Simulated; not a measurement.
# Ta on Al(111), half in the top layer, both faces: core shifts and d bands, part 2 of 4

How do strain and neighbours shift the levels in Ta on Al(111), half in the top layer, both faces? Spin–orbit coupling is left out of the bands throughout.

DFT, PBEsol, plane-wave PAW, default files, scalar-relativistic.

So far, work function, upper face (eV): step 2 (the clean face) 4.16.

**3. Relaxing the atoms**

System of this step: TaAl4. The cell holds 20 atoms: 4 Ta and 16 Al. Cell: a = 5.713 Å, b = 5.713 Å, c = 23.330 Å, α = 90.0°, β = 90.0°, γ = 60.0°. It derives from Al. How the cell was made: overlayer; added: Ta; how: half in the top layer, both faces. Regions: L1, 4 atoms (2 Al and 2 Ta); L2, 4 atoms (4 Al); L3, 4 atoms (4 Al); rest, 8 atoms (6 Al and 2 Ta). Vacuum lies along c.

The cut or typed positions aren't at rest, and spectra shift with geometry, so the relaxation comes first. 4 atoms are held to stand for the bulk.

Contents of input.yaml:

```yaml
crystal:
  lattice:
    - [5.713422792, 0.0, 0.0]
    - [2.856711396, 4.9479692804, 0.0]
    - [0.0, 0.0, 23.3299803501]
  atoms:
    - { symbol: Ta, position: [0.0, 0.0, 0.699956884] }
    - { symbol: Ta, position: [0.5, 0.0, 0.699956884] }
    - { symbol: Al, position: [0.0, 0.5, 0.699956884] }
    - { symbol: Al, position: [0.5, 0.5, 0.699956884] }
    - { symbol: Al, position: [0.833333333, 0.333333333, 0.599978442] }
    - { symbol: Al, position: [0.333333333, 0.333333333, 0.599978442] }
    - { symbol: Al, position: [0.833333333, 0.833333333, 0.599978442] }
    - { symbol: Al, position: [0.333333333, 0.833333333, 0.599978442] }
    - { symbol: Al, position: [0.166666667, 0.166666667, 0.5] }
    - { symbol: Al, position: [0.666666667, 0.166666667, 0.5] }
    - { symbol: Al, position: [0.166666667, 0.666666667, 0.5] }
    - { symbol: Al, position: [0.666666667, 0.666666667, 0.5] }
    - { symbol: Al, position: [0.0, 0.0, 0.400021558] }
    - { symbol: Al, position: [0.5, 0.0, 0.400021558] }
    - { symbol: Al, position: [0.0, 0.5, 0.400021558] }
    - { symbol: Al, position: [0.5, 0.5, 0.400021558] }
    - { symbol: Ta, position: [0.833333333, 0.333333333, 0.300043116] }
    - { symbol: Ta, position: [0.333333333, 0.333333333, 0.300043116] }
    - { symbol: Al, position: [0.833333333, 0.833333333, 0.300043116] }
    - { symbol: Al, position: [0.333333333, 0.833333333, 0.300043116] }
kpoints:
  mp_grid: { grid: [6, 6, 1] }
scf:
  occupations: { method: fermi_dirac, width: 0.05 }
  n_extra_bands: 16
hamiltonian:
  xc: pbesol
  pseudopotentials: { kind: paw }
output:
  forces: true
  write_potential: true
  volumetric_format: []
relax:
  f_tol: 0.03
  max_steps: 45
  constraints: [{ sites: [8, 9, 10, 11] }]
```

The run is started by

```bash
> dft run input.yaml --threads 4 --pin off --max-ram 12288MiB --backend cpu --events-out ev --progress --plain --runs-dir out
```

Numbers of over 12 decimals in the logs are rounded to 6 here.

The program printed:

```text
[...]
Crystal: 20 atoms, lattice volume = 659.535 Å³
Basis set: ecut = 420 eV, 12941 PW (Γ), exchange–correlation on 80×80×320 points (8 copies of the dense FFT grid, shifted against one another)
Bands: 66, of which v1, the nominal top of the filled ones, is band 50 counted from 1 (49 counted from 0)
Symmetry: 8 space group operations
[...]
k-points: 13 of 36
[...]
SCF iter   1: F=—  HF=-47613.107540 eV  |F-HF|=—  |Δ(HF+E_count)|=         —  Δρ=4.51e-3  dr2=1.92e0  ethr=1.77e-3  ⟨swp⟩=9.3  Hψ=4725  notcnv=0  defer=3
[...]
SCF iter   6: F=-47613.032790 eV  HF=-47613.032791 eV  |F-HF|=1.09e-6  |Δ(HF+E_count)|=   3.68e-6  Δρ=1.15e-5  dr2=2.91e-6  ethr=1.61e-8  ⟨swp⟩=11.8  Hψ=8163  notcnv=0
SCF 1 converged in 6 iterations: F = -47613.032790 eV  dr2 = 2.91e-6
[...]
relax step   1: F+E_penalty+E_count = -47613.03279028 eV  Δ(F+E_penalty+E_count) = +0.000e0 eV  max|allowed force component| = 1.609e0 eV/Å  Δτ_max = 0.0000 Å  (6 SCF iters, dr2 threshold 2.25e-5 eV, accepted)
[...]
SCF iter   6: F=-47613.931215 eV  HF=-47613.931220 eV  |F-HF|=4.75e-6  |Δ(HF+E_count)|=   1.22e-5  Δρ=2.79e-5  dr2=1.56e-5  ethr=1.00e-7  ⟨swp⟩=12.9  Hψ=8834  notcnv=0
SCF 2 converged in 6 iterations: F = -47613.931215 eV  dr2 = 1.56e-5
relax step   2: F+E_penalty+E_count = -47613.93121496 eV  Δ(F+E_penalty+E_count) = -8.984e-1 eV  max|allowed force component| = 4.819e-1 eV/Å  Δτ_max = 0.1949 Å  (6 SCF iters, dr2 threshold 1.00e-4 eV, accepted)
SCF iter   1: F=—  HF=-47614.334844 eV  |F-HF|=—  |Δ(HF+E_count)|=         —  Δρ=7.78e-3  dr2=3.37e0  ethr=3.10e-3  ⟨swp⟩=6.5  Hψ=2718  notcnv=0  defer=13
[...]
SCF iter   6: F=-47614.134165 eV  HF=-47614.134166 eV  |F-HF|=6.38e-7  |Δ(HF+E_count)|=   7.84e-6  Δρ=1.99e-5  dr2=8.11e-6  ethr=1.45e-8  ⟨swp⟩=12.6  Hψ=8739  notcnv=0
SCF 3 converged in 6 iterations: F = -47614.134165 eV  dr2 = 8.11e-6
relax step   3: F+E_penalty+E_count = -47614.13416492 eV  Δ(F+E_penalty+E_count) = -2.029e-1 eV  max|allowed force component| = 1.968e-1 eV/Å  Δτ_max = 0.1534 Å  (6 SCF iters, dr2 threshold 1.45e-5 eV, accepted)
[...]
relax step   4: F+E_penalty+E_count = -47614.18532846 eV  Δ(F+E_penalty+E_count) = -5.116e-2 eV  max|allowed force component| = 1.152e-1 eV/Å  Δτ_max = 0.1215 Å  (6 SCF iters, dr2 threshold 3.48e-6 eV, accepted)
[...]
relax step   5: F+E_penalty+E_count = -47614.19778362 eV  Δ(F+E_penalty+E_count) = -1.246e-2 eV  max|allowed force component| = 2.478e-2 eV/Å  Δτ_max = 0.0411 Å  (5 SCF iters, dr2 threshold 2.21e-6 eV, accepted)
[...]
SCF iter   3: F=-47614.197784 eV  HF=-47614.197784 eV  |F-HF|=3.08e-8  |Δ(HF+E_count)|=   3.22e-8  Δρ=1.98e-6  dr2=7.29e-8  ethr=1.00e-10  ⟨swp⟩=12.4  Hψ=6834  notcnv=0
SCF 6 converged in 3 iterations: F = -47614.197784 eV  dr2 = 7.29e-8
relax step   6: F+E_penalty+E_count = -47614.19778379 eV  Δ(F+E_penalty+E_count) = -1.712e-7 eV  max|allowed force component| = 2.475e-2 eV/Å  Δτ_max = 0.0000 Å  (3 SCF iters, accepted)
NSCF: frozen V_eff on 13 k-points
[...]
SCF converged after 3 iterations
Free energy (F): -47614.197784 eV
[...]
Internal energy: -47614.121409 eV  (E = F + TS)
E sigma→0 (E₀):  -47614.159597 eV
Entropy (-TS):   -0.076375 eV (-3.819 meV/atom)
Fermi energy:    2.916933 eV
[...]
--- Forces (eV/Å), atoms counted from 1 ---
  atom   1  Ta     0.00000000    -0.00080689     0.02475136
  atom   2  Ta     0.00000000    -0.00080689     0.02475136
  atom   3  Al    -0.00000000    -0.01466054     0.00141880
  atom   4  Al    -0.00000000    -0.01466054     0.00141880
  atom   5  Al     0.00000000    -0.00016370     0.01987360
  atom   6  Al     0.00000000    -0.00016370     0.01987360
  atom   7  Al     0.00000000     0.02215145    -0.01519892
  atom   8  Al     0.00000000     0.02215145    -0.01519892
  atom   9  Al     0.00000000     0.00000000     0.00000000
  atom  10  Al     0.00000000     0.00000000    -0.00000000
  atom  11  Al     0.00000000     0.00000000     0.00000000
  atom  12  Al     0.00000000     0.00000000     0.00000000
  atom  13  Al    -0.00000000     0.00016370    -0.01987360
  atom  14  Al    -0.00000000     0.00016370    -0.01987360
  atom  15  Al    -0.00000000    -0.02215145     0.01519892
  atom  16  Al    -0.00000000    -0.02215145     0.01519892
  atom  17  Ta    -0.00000000     0.00080689    -0.02475136
  atom  18  Ta    -0.00000000     0.00080689    -0.02475136
  atom  19  Al     0.00000000     0.01466054    -0.00141880
  atom  20  Al     0.00000000     0.01466054    -0.00141880
  max |Σ_I F_I| component: 9.11e-18 eV/Å
--- Band table (eV; the first three rows and the last of 13) ---
  k-point 0: bands = [... 46 lower, 2.1784, 2.3882, 2.3904, 2.7175, 2.7866, 2.9604, 2.9839, 3.1164, ... 12 higher]
  k-point 1: bands = [... 46 lower, 2.1786, 2.2630, 2.4347, 2.4387, 2.6367, 3.2122, 3.2360, 3.7985, ... 12 higher]
  k-point 2: bands = [... 46 lower, 2.3849, 2.4096, 2.7441, 2.8591, 3.2432, 3.3159, 3.5767, 4.0913, ... 12 higher]
  k-point 12: bands = [... 46 lower, 2.5688, 2.7313, 2.7668, 2.8631, 3.1602, 3.2219, 3.3537, 3.4573, ... 12 higher]
--- Relaxed structure (6 steps of the walk, 6 accepted, 0 SCFs on fresh bases) ---
  F+E_penalty+E_count = -47614.19778379 eV   max|allowed force component| = 2.475e-2 eV/Å
  atoms:
    - { symbol: Ta, position: [0.018009, -0.036018, 0.686716] }
    - { symbol: Ta, position: [0.518009, -0.036018, 0.686716] }
    - { symbol: Al, position: [0.018706, 0.462587, 0.704739] }
    - { symbol: Al, position: [0.518706, 0.462587, 0.704739] }
    - { symbol: Al, position: [0.835354, 0.329292, 0.599885] }
    - { symbol: Al, position: [0.335354, 0.329292, 0.599885] }
    - { symbol: Al, position: [0.837170, 0.825660, 0.594406] }
    - { symbol: Al, position: [0.337170, 0.825660, 0.594406] }
    - { symbol: Al, position: [0.166667, 0.166667, 0.5] }
    - { symbol: Al, position: [0.666667, 0.166667, 0.5] }
    - { symbol: Al, position: [0.166667, 0.666667, 0.5] }
    - { symbol: Al, position: [0.666667, 0.666667, 0.5] }
    - { symbol: Al, position: [-0.00202064, 0.00404127, 0.400115] }
    - { symbol: Al, position: [0.497979, 0.00404127, 0.400115] }
    - { symbol: Al, position: [-0.0038365, 0.507673, 0.405594] }
    - { symbol: Al, position: [0.496164, 0.507673, 0.405594] }
    - { symbol: Ta, position: [0.815324, 0.369351, 0.313284] }
    - { symbol: Ta, position: [0.315324, 0.369351, 0.313284] }
    - { symbol: Al, position: [0.814627, 0.870746, 0.295261] }
    - { symbol: Al, position: [0.314627, 0.870746, 0.295261] }
```

Run time: 73 s. Hardware: 4 threads of Arm Neoverse V1, shared host; peak memory 1.6 GiB.

Step by step:

```csv
step,energy less that of the first step (eV),largest force component (eV/Å)
1,0.0000,1.6086
2,-0.8984,0.4819
3,-1.1014,0.1968
4,-1.1525,0.1152
5,-1.1650,0.0248
6,-1.1650,0.0248
```

Forces are held to the 8 operations that the run works with; a distortion that breaks them can't arise in this run.

The atoms that moved most (Å):

```csv
atom,dx,dy,dz,length
Ta18,0.000,0.178,0.309,0.357
Ta17,0.000,0.178,0.309,0.357
Ta1,0.000,-0.178,-0.309,0.357
Ta2,0.000,-0.178,-0.309,0.357
Al20,0.000,0.185,-0.112,0.216
Al19,0.000,0.185,-0.112,0.216
Al3,0.000,-0.185,0.112,0.216
Al4,0.000,-0.185,0.112,0.216
```

Numbers from this step:

* free energy: -47614.1978 eV
* energy at zero smearing: -47614.1596 eV
* smearing term TS: 0.07637 eV
* Fermi energy: 2.917 eV
* symmetry operations: 8
* work function, upper face: 4.549 eV
* work function, lower face: 4.549 eV

The relaxation ends 58 meV an atom lower, with a largest force component of 0.025 eV/Å on the free atoms. For the work function, upper face, step 2 gave 4.16 eV; this run, with 20 atoms, gives 4.55 eV (+9 %).

**4. Bands by layer**

The main run: bands along the zone's path, each state's share in the top and middle regions, the DOS and the planar potential. The cell holds 4 small cells, so the bands are unfolded.

Contents of input.yaml:

```yaml
crystal:
  lattice:
    - [5.713422792, 0.0, 0.0]
    - [2.856711396, 4.9479692804, 0.0]
    - [0.0, 0.0, 23.3299803501]
  atoms:
    - { symbol: Ta, position: [0.0180090396, -0.0360180792, 0.6867161165] }
    - { symbol: Ta, position: [0.5180090396, -0.0360180792, 0.6867161165] }
    - { symbol: Al, position: [0.018706379, 0.462587242, 0.7047392492] }
    - { symbol: Al, position: [0.518706379, 0.462587242, 0.7047392492] }
    - { symbol: Al, position: [0.8353539695, 0.3292920611, 0.5998845371] }
    - { symbol: Al, position: [0.3353539695, 0.3292920611, 0.5998845371] }
    - { symbol: Al, position: [0.8371698284, 0.8256603433, 0.5944058565] }
    - { symbol: Al, position: [0.3371698284, 0.8256603433, 0.5944058565] }
    - { symbol: Al, position: [0.1666666667, 0.1666666667, 0.5] }
    - { symbol: Al, position: [0.6666666667, 0.1666666667, 0.5] }
    - { symbol: Al, position: [0.1666666667, 0.6666666667, 0.5] }
    - { symbol: Al, position: [0.6666666667, 0.6666666667, 0.5] }
    - { symbol: Al, position: [-0.0020206361, 0.0040412723, 0.4001154629] }
    - { symbol: Al, position: [0.4979793639, 0.0040412723, 0.4001154629] }
    - { symbol: Al, position: [-0.003836495, 0.5076729901, 0.4055941435] }
    - { symbol: Al, position: [0.496163505, 0.5076729901, 0.4055941435] }
    - { symbol: Ta, position: [0.8153242937, 0.3693514126, 0.3132838835] }
    - { symbol: Ta, position: [0.3153242937, 0.3693514126, 0.3132838835] }
    - { symbol: Al, position: [0.8146269543, 0.8707460913, 0.2952607508] }
    - { symbol: Al, position: [0.3146269543, 0.8707460913, 0.2952607508] }
kpoints:
  mp_grid: { grid: [12, 12, 1] }
scf:
  occupations: { method: fermi_dirac, width: 0.05 }
  n_extra_bands: 20
hamiltonian:
  xc: pbesol
  pseudopotentials: { kind: paw }
output:
  forces: true
  write_potential: true
  volumetric_format: []
  efg: { contact_densities: true }
  dos:
    projected:
      site_lists:
        layer_1: [3, 2, 1, 0]
        layer_2: [4, 5, 6, 7]
        layer_3: [8, 9, 10, 11]
        other_layers: [12, 13, 14, 15, 16, 17, 18, 19]
    de: 0.05
    e_range: [-30, 12]
    method: { smearing: { sigma: 0.15, scheme: gaussian } }
  eigenstates:
    kpoints:
      - [0.33333333, -0.33333333, 0.0]
      - [0.25, -0.375, 0.0]
      - [0.16666667, -0.41666667, 0.0]
      - [0.08333333, -0.45833333, 0.0]
      - [0.0, 0.5, 0.0]
      - [-0.08333333, 0.45833333, 0.0]
      # [... 29 more points ...]
      - [0.25, 0.5, 0.0]
      - [0.29166667, -0.41666667, 0.0]
    e_range: [-8.0, 4.0]
    unfold:
      supercell_matrix: [[2, 0, 0], [0, 2, 0], [0, 0, 1]]
      layers:
        axis: 3
        edges: [0.123808, 0.429195, 0.429295, 0.570703, 0.570803, 0.876191]
```

The program printed:

```text
[...]
Ta: output.efg is read without spin–orbit coupling, which moves field gradients at and beside such atoms by some per cent and up to a factor of two; PAW files take it under magnetization.noncollinear and magnetization.spin_orbit
[...]
Crystal: 20 atoms, lattice volume = 659.535 Å³
Basis set: ecut = 420 eV, 12941 PW (Γ), exchange–correlation on 80×80×320 points (8 copies of the dense FFT grid, shifted against one another)
Bands: 70, of which v1, the nominal top of the filled ones, is band 50 counted from 1 (49 counted from 0)
Symmetry: 8 space group operations
[...]
k-points: 43 of 144
[...]
SCF iter   1: F=—  HF=-47614.317745 eV  |F-HF|=—  |Δ(HF+E_count)|=         —  Δρ=5.00e-3  dr2=2.93e0  ethr=1.77e-3  ⟨swp⟩=9.0  Hψ=16320  notcnv=0  defer=80
[...]
SCF iter   8: F=-47614.185457 eV  HF=-47614.185457 eV  |F-HF|=2.35e-8  |Δ(HF+E_count)|=   1.25e-7  Δρ=1.10e-6  dr2=3.78e-8  ethr=1.00e-10  ⟨swp⟩=26.8  Hψ=28420  notcnv=0
SCF 1 converged in 8 iterations: F = -47614.185457 eV  dr2 = 3.78e-8
[...]
SCF converged after 8 iterations
Free energy (F): -47614.185457 eV
[...]
Internal energy: -47614.112183 eV  (E = F + TS)
E sigma→0 (E₀):  -47614.148820 eV
Entropy (-TS):   -0.073274 eV (-3.664 meV/atom)
Fermi energy:    2.953946 eV
[...]
--- Forces (eV/Å), atoms counted from 1 ---
  atom   1  Ta     0.00000000     0.00075132     0.02863768
  atom   2  Ta     0.00000000     0.00075132     0.02863768
  atom   3  Al     0.00000000    -0.00608653     0.01705107
  atom   4  Al     0.00000000    -0.00608653     0.01705107
  atom   5  Al     0.00000000     0.00888553     0.02852139
  atom   6  Al     0.00000000     0.00888553     0.02852139
  atom   7  Al     0.00000000     0.02005589     0.02671111
  atom   8  Al     0.00000000     0.02005589     0.02671111
  atom   9  Al     0.00000000     0.00000000     0.00000000
  atom  10  Al     0.00000000     0.00000000    -0.00000000
  atom  11  Al     0.00000000     0.00000000     0.00000000
  atom  12  Al     0.00000000     0.00000000     0.00000000
  atom  13  Al    -0.00000000    -0.00888553    -0.02852139
  atom  14  Al    -0.00000000    -0.00888553    -0.02852139
  atom  15  Al    -0.00000000    -0.02005589    -0.02671111
  atom  16  Al    -0.00000000    -0.02005589    -0.02671111
  atom  17  Ta    -0.00000000    -0.00075132    -0.02863768
  atom  18  Ta    -0.00000000    -0.00075132    -0.02863768
  atom  19  Al     0.00000000     0.00608653    -0.01705107
  atom  20  Al     0.00000000     0.00608653    -0.01705107
  max |Σ_I F_I| component: 4.51e-17 eV/Å
[...]
atom   1  Ta V_zz =   +30.617492   η = 0.8691   by run symmetry: allowed
            electrostatic potential = -14480.623517 V   contact ρ = 8144219.581187 e/Å³
  atom   2  Ta V_zz =   +30.617492   η = 0.8691   by run symmetry: allowed
            electrostatic potential = -14480.623517 V   contact ρ = 8144219.581187 e/Å³
  atom   3  Al V_zz =    +5.182924   η = 0.9686   by run symmetry: allowed
            electrostatic potential = -1224.791175 V   contact ρ = 10045.546356 e/Å³
  atom   4  Al V_zz =    +5.182924   η = 0.9686   by run symmetry: allowed
            electrostatic potential = -1224.791175 V   contact ρ = 10045.546356 e/Å³
  atom   5  Al V_zz =    -2.289725   η = 0.1029   by run symmetry: allowed
            electrostatic potential = -1224.388741 V   contact ρ = 10045.517518 e/Å³
  atom   6  Al V_zz =    -2.289725   η = 0.1029   by run symmetry: allowed
            electrostatic potential = -1224.388741 V   contact ρ = 10045.517518 e/Å³
  atom   7  Al V_zz =    +2.207124   η = 0.8732   by run symmetry: allowed
            electrostatic potential = -1224.767539 V   contact ρ = 10044.508595 e/Å³
  atom   8  Al V_zz =    +2.207124   η = 0.8732   by run symmetry: allowed
            electrostatic potential = -1224.767539 V   contact ρ = 10044.508595 e/Å³
  atom   9  Al V_zz =    -1.422648   η = 0.5480   by run symmetry: allowed
            electrostatic potential = -1224.287133 V   contact ρ = 10045.470031 e/Å³
  atom  10  Al V_zz =    -1.422648   η = 0.5480   by run symmetry: allowed
            electrostatic potential = -1224.287133 V   contact ρ = 10045.470031 e/Å³
  atom  11  Al V_zz =    -0.591840   η = 0.7488   by run symmetry: allowed
            electrostatic potential = -1224.113535 V   contact ρ = 10045.951411 e/Å³
  atom  12  Al V_zz =    -0.591840   η = 0.7488   by run symmetry: allowed
            electrostatic potential = -1224.113535 V   contact ρ = 10045.951411 e/Å³
  atom  13  Al V_zz =    -2.289725   η = 0.1029   by run symmetry: allowed
            electrostatic potential = -1224.388741 V   contact ρ = 10045.517518 e/Å³
  atom  14  Al V_zz =    -2.289725   η = 0.1029   by run symmetry: allowed
            electrostatic potential = -1224.388741 V   contact ρ = 10045.517518 e/Å³
  atom  15  Al V_zz =    +2.207124   η = 0.8732   by run symmetry: allowed
            electrostatic potential = -1224.767539 V   contact ρ = 10044.508595 e/Å³
  atom  16  Al V_zz =    +2.207124   η = 0.8732   by run symmetry: allowed
            electrostatic potential = -1224.767539 V   contact ρ = 10044.508595 e/Å³
  atom  17  Ta V_zz =   +30.617492   η = 0.8691   by run symmetry: allowed
            electrostatic potential = -14480.623517 V   contact ρ = 8144219.581187 e/Å³
  atom  18  Ta V_zz =   +30.617492   η = 0.8691   by run symmetry: allowed
            electrostatic potential = -14480.623517 V   contact ρ = 8144219.581187 e/Å³
  atom  19  Al V_zz =    +5.182924   η = 0.9686   by run symmetry: allowed
            electrostatic potential = -1224.791175 V   contact ρ = 10045.546356 e/Å³
  atom  20  Al V_zz =    +5.182924   η = 0.9686   by run symmetry: allowed
            electrostatic potential = -1224.791175 V   contact ρ = 10045.546356 e/Å³
--- Band table (eV; the first three rows and the last of 43) ---
  k-point 0: bands = [... 46 lower, 2.1734, 2.3893, 2.3917, 2.7076, 2.7806, 2.9593, 2.9845, 3.1135, ... 16 higher]
  k-point 1: bands = [... 46 lower, 2.1539, 2.3509, 2.3669, 2.7845, 2.8862, 2.9421, 3.0174, 3.3049, ... 16 higher]
  k-point 2: bands = [... 46 lower, 2.1714, 2.2635, 2.4356, 2.4402, 2.6350, 3.2064, 3.2317, 3.7929, ... 16 higher]
  k-point 42: bands = [... 46 lower, 2.5739, 2.7567, 2.7983, 2.8190, 3.1734, 3.2226, 3.2888, 3.5808, ... 16 higher]
```

It took 1.8 min on 4 threads; peak memory 2.5 GiB.

Reading the cycles: dr2 is the Hartree energy of the density residual (eV), the measure of convergence; HF is the Harris–Foulkes estimate of the energy, which meets the free energy F at convergence.

Numbers from this step:

```yaml
free_energy: -47614.1855 eV
energy_at_zero_smearing: -47614.1488 eV
smearing_term_ts: 0.07327 eV
fermi_energy: 2.954 eV
share_of_occupied_states_in_no_projected_shell: 0.0132 of the occupied states in the window
dos_at_the_fermi_level: 9.143 states/eV/cell
work_function_upper_face: 4.524 eV
work_function_lower_face: 4.524 eV
```

A(k,E), total over k along the path and E. Zero: Fermi level.

Ten even steps from '0' (0.04 eV⁻¹) to '9' (3.87 eV⁻¹), each cell a mean:
```
424454543234344411442245423444
223433211111112343332211132442
333235422210000245323221124323
433344233332223335543223344234
323442111111211111356533344333
343333111000000112222355433533
424341122111111112232235544544
544522333443333333343332344466
676323222222122222225323333565
667433322111111111124433344566
466432221211111122323453333344
665432222222222321013423334456
953322100111111100022332332359
322221200010010001220234346564
131211121000000012101343443531
013122102200001220022124446410
011111200122222100211126752000
002202120000110002111221100000
001120212100000021121220000000
000211120221001211202210000000
000022011012222012021100000000
000011201200000120111100000000
```
Columns: k along the path (Å⁻¹) from 0 to 3.47; rows upwards: E (eV) from -7.7 to 2.97.

(Continued in part 3 of 4.)

[Logs are printed without paths, hosts, clocks, repeated set-up lines and the standing remarks that a program may print on its own settings, such as how far it seeks lower states.]

[Hosts, paths, dates, database ids (printed as entryN), source tags and the programs' standing remarks are cut or masked in the printed files.]

[Maps of the electrostatic potential energy from the program leave out the sawtooth potential of an applied field or a dipole correction, so their vacuum need not be flat; work functions include it.]
